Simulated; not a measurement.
**Zr2CO2 monolayer: phonon inputs changed**

Which inputs matter for the phonons of Zr2CO2 monolayer, and which break the run?

Program: an electronic-structure code. Level of theory: DFT PBEsol, scalar-relativistic, plane waves, PAW; PAW set soft_1. Results are calculated unless marked as measured.

Report form: the programs' logs are mostly left out.

## 1. The starting structure

The cell holds 5 atoms: 1 C, 2 Zr and 2 O. Its edges and angles: a = 3.279 Å, b = 3.279 Å, c = 32.600 Å, α = 90.0°, β = 90.0°, γ = 120.0°. Vacuum lies along c.

## 2. Linear response at the zone centre

The cell comes from relaxations at this level that are not shown. The zone centre comes first: it holds the modes that light can see, as far as symmetry allows. The response to a homogeneous field gives the Born charges and the dielectric tensor, and its change with displacement the Raman tensors.

input.yaml reads:

```yaml
crystal:
  lattice:
    - [3.2785835253, 0.0, 0.0]
    - [-1.6392917626, 2.8393366213, 0.0]
    - [0.0, 0.0, 32.6]
  atoms:
    - { symbol: C, position: [0.0, 0.0, 0.3067484663] }
    - { symbol: Zr, position: [0.3333333333, 0.6666666667, 0.3493227507] }
    - { symbol: Zr, position: [0.6666666667, 0.3333333333, 0.2641741818] }
    - { symbol: O, position: [0.6666666667, 0.3333333333, 0.3772938616] }
    - { symbol: O, position: [0.3333333333, 0.6666666667, 0.2362030709] }
  periodic: [true, true, false]
kpoints:
  mp_grid: { grid: [12, 12, 1] }
hamiltonian:
  xc: pbesol
  pseudopotentials: { kind: paw, paw: { folder: soft_1 }, xc_functional: pbe }
scf:
  occupations: { method: fixed }
output:
  eigenvalues: true
phonons:
  method: dfpt
  dielectric: true
  raman: true
```

On the command line:

```console
$ dft run input.yaml --threads 4 --pin off --max-ram 16384MiB --backend cpu --events-out ev --progress --plain --runs-dir out
```

It took 18 min on 4 threads of Arm Neoverse V2, shared host; peak memory 4 GiB; 69 min of CPU time.

Numbers from this step:

```
gap on the k-mesh                                       : 0.9267 eV
sum-rule residual before enforcement                    : 9.60e-5 eV/Å²
miss of the charge sum rule                             : 0.002313 e
estimated error of the dielectric tensor                : 0.01596
estimated error of the Born charges                     : 0.04552 e
point group                                             : -3m
area per atom                                           : 1.862 Å²
highest optical mode at the zone centre (no LO-TO term) : 700.2 cm⁻¹
lowest optical zone-centre mode                         : 114.7 cm⁻¹
largest Born charge (third of the trace)                : 4.389 e
```

Without the LO-TO term. Patterns of degenerate modes are one choice out of their space. The modes at Γ (shares of kinetic energy by element, %):

```tsv
mode	frequency (cm⁻¹)	symmetry	C %	Zr %	O %
1	0.0	acoustic	5	81	14
2	0.0	acoustic	5	81	14
3	0.0	acoustic	5	81	14
4	114.7	Eg	0	92	8
5	114.7	Eg	0	92	8
6	230.8	A1g	0	80	20
7	290.2	Eu	32	19	49
8	290.2	Eu	32	19	49
9	424.5	Eg	0	8	92
10	424.5	Eg	0	8	92
11	494.0	Eu	62	0	37
12	494.0	Eu	62	0	37
13	518.5	A2u	0	14	86
14	524.0	A1g	0	20	80
15	700.2	A2u	95	5	0
```

Displacements in mode 5 (114.7 cm⁻¹), the largest set to 1:
```
C1   0.00  0.00  0.00
Zr2  1.00 -0.42  0.00
Zr3 -1.00  0.42  0.00
O4   0.70 -0.29  0.00
O5  -0.70  0.29  0.00
```

Displacements in mode 8 (290.2 cm⁻¹), the largest set to 1:
```
C1   1.00  0.04  0.00
Zr2 -0.20 -0.01  0.00
Zr3 -0.20 -0.01  0.00
O4   0.75  0.03  0.00
O5   0.75  0.03  0.00
```

Before it was imposed, the acoustic sum rule was missed by 9.6e-5 eV/Å² and the charge sum rule by 0.0023 e. Small misses are needed for a sound result but don't prove that mesh and cutoff are converged. The lowest optical mode is real, 115 cm⁻¹.

## 3. Phonons on a q mesh

Stability and thermal properties need the whole zone. Linear response on a 6×6×1 q mesh gives force constants as far as a supercell of that size would, and the tensors from the zone-centre run are typed in so that the long-range dipole term is interpolated apart.

input.yaml, the sections that differ from step 2:

```yaml
phonons:
  method: dfpt
  qmesh: [6, 6, 1]
  temperatures: { t_max: 1000, t_step: 50 }
  qpath:
    path:
      - [0.0, 0.0, 0.0]
      - [0.5, 0.0, 0.0]
      - [0.33333333, 0.33333333, 0.0]
      - [0.0, 0.0, 0.0]
    npoints: 10
  isolated: true
  non_analytic_term:
    high_frequency_dielectric_tensor: [[3.3689, 0.0, 0.0], [0.0, 3.3689, 0.0], [0.0, 0.0, 1.1703]]
    born_effective_charges:
      - { species: C, tensor: [[-5.2581, 0.0, 0.0], [0.0, -5.2581, 0.0], [0.0, 0.0, -0.3303]] }
      - { species: Zr, tensor: [[6.2971, 0.0, 0.0], [0.0, 6.2971, 0.0], [0.0, 0.0, 0.5714]] }
      - { species: Zr, tensor: [[6.2971, 0.0, 0.0], [0.0, 6.2971, 0.0], [0.0, 0.0, 0.5714]] }
      - { species: O, tensor: [[-3.6681, 0.0, 0.0], [0.0, -3.6681, 0.0], [0.0, 0.0, -0.4063]] }
      - { species: O, tensor: [[-3.6681, 0.0, 0.0], [0.0, -3.6681, 0.0], [0.0, 0.0, -0.4063]] }
    source: "zone-centre run at this cell"
# crystal, kpoints, hamiltonian, scf, output: as in step 2
```

The job ended after 21 min (4 threads; peak memory 2.6 GiB).

Numbers from this step:

| Property | Result |
| --- | --- |
| sum-rule residual before enforcement | 7.89e-5 eV/Å² |
| lowest frequency on the path | 0 cm⁻¹ |
| highest frequency on the path or at a solved wavevector | 700.2 cm⁻¹ |
| mean frequency | 363.9 cm⁻¹ |
| lowest mode on the q mesh (acoustic modes at Γ apart) | 58.29 cm⁻¹ |
| zero-point energy per atom | 67.71 meV |
| heat capacity at 300 K | 19.02 J/(mol atoms K) |
| vibrational entropy at 300 K | 18.00 J/(mol atoms K) |

Frequencies (cm⁻¹) solved at each irreducible wavevector; negative means imaginary. Frequencies by wavevector, by row:

```tsv
q in reciprocal lattice units	star	mode 1	mode 2	mode 3	mode 4	mode 13	mode 14	mode 15
0 0 0	1	0	0	0	114.7	518.5	524	700.2
0 0.1667 0	6	58.3	86.2	127.8	148.2	509.2	632.1	680.9
0 0.3333 0	6	122.4	138	154.8	191.3	498	625.8	665.3
0 -0.5 0	3	147.7	154.6	163.8	166.6	508.2	580.4	670.2
0.1667 0.1667 0	6	108.1	134.4	160.9	199.1	520.5	645.7	653
0.1667 0.3333 0	12	135.4	166.8	170.8	207	546.6	599.5	654.4
0.3333 0.3333 0	2	149.2	149.2	187.1	261.3	567.3	619	619
```

Symmetry leaves 7 wavevectors to solve. The lowest mode among them, the acoustic zeros apart, lies at q = (0, 0.167, 0) and is real, 58.3 cm⁻¹.

## 4. Test: finite displacements in the unit cell alone

The change under test: finite displacements in the unit cell alone. Against the base run the input also has no typed dielectric and Born tensors and a cap on SCF iterations.

This step: DFT PBEsol, scalar-relativistic, plane waves, PAW.

input.yaml, the sections that differ from step 3:

```yaml
scf:
  occupations: { method: fixed }
  max_iter: 90
phonons:
  method: fd
# crystal, kpoints, hamiltonian, output: as in step 3
```

Wall time 0.02 s (4 threads); peak memory 0.033 GiB.

The input was rejected at the start.

The program's message: “Error: invalid value for `phonons.supercell`: required by the finite-displacement method on a deck with neither qmesh nor qpoints — the diagonal repeat sets the real-space truncation of the force cons …”

The fault put into the input: finite displacements without a supercell.

## 5. Test: listed wavevectors

The change under test: listed wavevectors. Wavevectors can be solved one by one, with no interpolation. Against the base run the input also has no typed dielectric and Born tensors.

This step: DFT PBEsol, scalar-relativistic, plane waves, PAW; PAW set soft_1.

input.yaml: that of step 4 with these lines changed.

```diff
@@ -19,3 +19,2 @@
   occupations: { method: fixed }
-  max_iter: 90
 output:
@@ -23,2 +22,3 @@
 phonons:
-  method: fd
+  method: dfpt
+  qpoints: [[0.5, 0, 0], [0.5, 0.5, 0], [0.25, 0, 0]]
```

Elapsed: 7.7 min, on 4 threads; peak memory 2.6 GiB.

Frequencies (cm⁻¹) solved at each listed wavevector; negative means imaginary. Points related by symmetry give equal rows. Frequencies by wavevector, by row:

```tsv
q in reciprocal lattice units	mode 1	mode 2	mode 3	mode 4	mode 13	mode 14	mode 15
0.5 0 0	147.7	154.6	163.8	166.6	508.2	580.4	670.2
0.5 0.5 0	147.7	154.6	163.8	166.6	508.2	580.4	670.2
0.25 0 0	98.2	116.7	141.6	194.9	504.9	640.2	667.1
```

Without the LO-TO term. Patterns of degenerate modes are one choice out of their space. The modes at Γ (shares of kinetic energy by element, %):

(Unchanged from step 2.)

Solved one by one, the lowest modes are 147.7 cm⁻¹ at q = (0.5, 0, 0), 147.7 cm⁻¹ at q = (0.5, 0.5, 0) and 98.2 cm⁻¹ at q = (0.25, 0, 0).

## 6. What came out

```yaml
highest_optical_mode_at_the_zone_centre_no_lo_to_term_base: 700 cm⁻¹
lowest_optical_zone_centre_mode_base: 115 cm⁻¹
highest_optical_mode_at_the_zone_centre_no_lo_to_term_listed_wavevectors: 700 cm⁻¹
lowest_optical_zone_centre_mode_listed_wavevectors: 115 cm⁻¹
```

**Reading.** With finite displacements in the unit cell alone the run was refused at the start: finite displacements without a supercell. Solved one by one, the lowest modes are 147.7 cm⁻¹ at q = (0.5, 0, 0), 147.7 cm⁻¹ at q = (0.5, 0.5, 0) and 98.2 cm⁻¹ at q = (0.25, 0, 0). In a sheet or slab the interpolated bending branch near Γ is rough, since the rotational sum rule isn't imposed. Dielectric tensors refer to the cell with its vacuum. The PAW files were made for PBE and serve the other functionals too. The starting cell was built on a prototype and not taken from a measurement. These are harmonic frequencies at zero temperature: anharmonic shifts, linewidths and thermal expansion are left out.

[Logs are printed without paths, hosts, clocks, repeated set-up lines and the standing remarks that a program may print on its own settings, such as how far it seeks lower states.]

[Hosts, paths, dates, database ids (printed as entryN), source tags and the programs' standing remarks are cut or masked in the printed files.]
